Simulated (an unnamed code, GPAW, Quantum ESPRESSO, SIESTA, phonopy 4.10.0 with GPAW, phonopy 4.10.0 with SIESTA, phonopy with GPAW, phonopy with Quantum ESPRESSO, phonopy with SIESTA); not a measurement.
# RbVSe3 (Pm-3m): frozen phonons in the unit cell, part 2 of 2

Aim: the zone-centre modes of RbVSe3 (Pm-3m) from the forces on displaced atoms, in more than one program.

Quantum ESPRESSO 7.5; DFT LDA, scalar-relativistic, plane waves, PseudoDojo norm-conserving pseudopotentials (first level; the others are named where they enter).

So far, highest optical zone-centre mode (no LO-TO term) (cm⁻¹): step 5 (from forces to phonons, Quantum ESPRESSO LDA (own cell)) 216; step 7 (from forces to phonons, GPAW LDA) 214; step 10 (force constants by phonopy, SIESTA LDA SZP) 268.

The structure was built from a prototype and need not be the compound's stable phase.

### 11. Side by side: Quantum ESPRESSO LDA PseudoDojo 78 (own cell) and SIESTA LDA SZP

Numbers from this step:

* root-mean-square difference: 33.34 cm⁻¹
* largest difference: 51.92 cm⁻¹

Optical modes, paired by symmetry label. Frequencies side by side, by row:

| q (reciprocal lattice) | mode | Quantum ESPRESSO LDA PseudoDojo 78 (own cell) (cm⁻¹) | SIESTA LDA SZP (cm⁻¹) |
| --- | --- | --- | --- |
| 0 0 0 | 1 | -80.65 | -46.72 |
| 0 0 0 | 2 | -80.65 | -46.72 |
| 0 0 0 | 3 | -80.65 | -46.72 |
| 0 0 0 | 7 | 77.59 | 92.18 |
| 0 0 0 | 8 | 77.59 | 92.18 |
| 0 0 0 | 9 | 77.59 | 92.18 |
| 0 0 0 | 10 | 99.55 | 119.2 |
| 0 0 0 | 11 | 99.55 | 119.2 |
| 0 0 0 | 12 | 99.55 | 119.2 |
| 0 0 0 | 13 | 215.8 | 267.7 |
| 0 0 0 | 14 | 215.8 | 267.7 |
| 0 0 0 | 15 | 215.8 | 267.7 |

The largest difference on the solved modes is 51.9 cm⁻¹, 24 % of the first level's highest frequency, on a mode that goes from 216 to 268 cm⁻¹.

### 12. Forces on displaced atoms: a cutoff far too low

One setting is spoiled on purpose, to see what the program and the frequencies make of it.

This step: DFT LDA, scalar-relativistic, plane waves, GPAW PAW setups (GPAW 26.7.0).

Contents of forces.py:

```python
import os
import numpy as np
from ase.io import read, write
from gpaw import GPAW, PW, FermiDirac
from glob import glob
from ase.parallel import parprint, world

def calculator(label):
    return GPAW(mode=PW(120), xc='LDA', kpts={'size': (8, 8, 8), 'gamma': True}, occupations=FermiDirac(0.1),
                convergence={'forces': 1e-4, 'density': 1e-7}, maxiter=200, txt=label + '.txt')

forces = []
for name in sorted(glob('POSCAR-*')):
    atoms = read(name, format='vasp')
    atoms.calc = calculator(name.replace('POSCAR', 'disp'))
    forces.append(atoms.get_forces())
    parprint(name, 'energy', round(atoms.get_potential_energy(), 6), 'eV  largest force', round(float(abs(forces[-1]).max()), 5), 'eV/A', flush=True)
if world.rank == 0:
    np.save('forces.npy', np.array(forces))
```

Contents of POSCAR:

```
Rb V  Se
 1.0000000000000000
     4.8364358999999988    0.0000000000000000    0.0000000000000000
     0.0000000000000000    4.8364358999999988    0.0000000000000000
     0.0000000000000000    0.0000000000000000    4.8364358999999988
 Rb  V   Se 
   1   1   3
Direct
  0.0000000000000000  0.0000000000000000  0.0000000000000000
  0.5000000000000000  0.5000000000000000  0.5000000000000000
  0.5000000000000000  0.5000000000000000  0.0000000000000000
  0.5000000000000000  0.0000000000000000  0.5000000000000000
  0.0000000000000000  0.5000000000000000  0.5000000000000000
```

Contents of displace.py:

```python
import phonopy
from phonopy.interface.calculator import read_crystal_structure, write_supercells_with_displacements

cell, info = read_crystal_structure('POSCAR', interface_mode='vasp')
ph = phonopy.Phonopy(cell, supercell_matrix=[1, 1, 1], primitive_matrix='P')
ph.generate_displacements(distance=0.03)
write_supercells_with_displacements('vasp', ph.supercell, ph.supercells_with_displacements)
ph.save('phonopy_disp.yaml')
print(len(ph.supercells_with_displacements), 'displaced supercells of', len(ph.supercell), 'atoms')
```

The run is started by

```sh
$ python displace.py
$ mpirun -n 4 gpaw python forces.py
```

The program raised no error, yet the settings are not those of a careful run.

The fault: a cutoff far too low.

The basis can't describe the potentials; the cutoff belongs at or above the value recommended for the files.

### 13. From forces to phonons: a cutoff far too low

Contents of phonons.py:

```python
import numpy as np
import phonopy

ph = phonopy.load('phonopy_disp.yaml', produce_fc=False, is_nac=False)
f = np.load('forces.npy')
ph.forces = f - f.mean(axis=1, keepdims=True)
ph.produce_force_constants()
ph.symmetrize_force_constants()
ph.run_qpoints([[0, 0, 0]])
print('THz', np.round(ph.qpoints.frequencies[0], 3))
ph.set_irreps([0, 0, 0], degeneracy_tolerance=0.05)
ph.show_irreps()
```

The run is started by

```sh
$ python phonons.py
```

The run ended normally, but on settings that are not sound.

The fault: a cutoff far too low; the solved modes run from -80 to 317 cm⁻¹, where the sound run of this level has -84 to 214 cm⁻¹.

The basis can't describe the potentials; the cutoff belongs at or above the value recommended for the files.

### 14. The ladder

Results are set side by side.

Optical modes at the zone centre, no LO-TO term. Levels:

| level | volume (Å³/atom) | highest (cm⁻¹) | median (cm⁻¹) | lowest optical (cm⁻¹) | imaginary modes |
| --- | --- | --- | --- | --- | --- |
| Quantum ESPRESSO LDA PseudoDojo 78 (own cell) | 22.63 | 215.8 | 88.6 | -80.7 | 3 |
| GPAW LDA 600 | 22.63 | 213.8 | 88.9 | -84.3 | 3 |
| SIESTA LDA SZP | 22.63 | 267.7 | 105.7 | -46.7 | 3 |

The highest mode spans 213.8 to 267.7 cm⁻¹ over the rows.

### 15. Outcome

| Property | Result |
| --- | --- |
| space group after relaxation | Pm-3m |
| highest and lowest optical mode, Quantum ESPRESSO LDA PseudoDojo 78 (own cell) | 216 and -81 cm⁻¹ |
| highest and lowest optical mode, GPAW LDA 600 | 214 and -84 cm⁻¹ |
| highest and lowest optical mode, SIESTA LDA SZP | 268 and -47 cm⁻¹ |
| highest optical zone-centre mode (no LO-TO term) (first level) | 215.8 cm⁻¹ |

**Reading.** With Quantum ESPRESSO LDA the optical modes of RbVSe3 at the zone centre run from 81i to 216 cm⁻¹, so the structure is a saddle point at this level. In the first level's cell, GPAW LDA 600 misses Quantum ESPRESSO LDA PseudoDojo 78 by 0.96 %, and SIESTA LDA SZP, the farthest, misses it by 15 % of its highest frequency (root mean square). GPAW LDA 600 and SIESTA LDA SZP stand 16 % apart by the same measure. Imaginary modes count as negative numbers here; near zero a small change of the force constants moves a frequency far, so these shares overstate differences in soft modes and another measure could rank the levels otherwise. Every level has imaginary modes at the zone centre, so this structure is a saddle point. These are harmonic frequencies at zero temperature: anharmonic shifts and linewidths and thermal expansion are left out. In a metal the frequencies hang on the k mesh and the smearing, most of all near Kohn anomalies. The runs are without spin polarisation, although the cell has an odd electron count or an open d or f shell, so a magnetic state was not tested. The unnamed code's run uses PAW files made for PBE under another functional. The structure is a hypothetical one, built on a prototype. The electrons are smeared by 0.1 eV in the forces, which acts like an electron temperature; in a metal or semimetal, modes can move by several per cent with it and with the k mesh.

[Host names and launcher messages were left out of these logs when they were recorded.]

[Logs are printed without paths, hosts, clocks, repeated set-up lines and the standing remarks that a program may print on its own settings, such as how far it seeks lower states.]

[Hosts, paths, dates, database ids (printed as entryN), source tags and the programs' standing remarks are cut or masked in the printed files.]
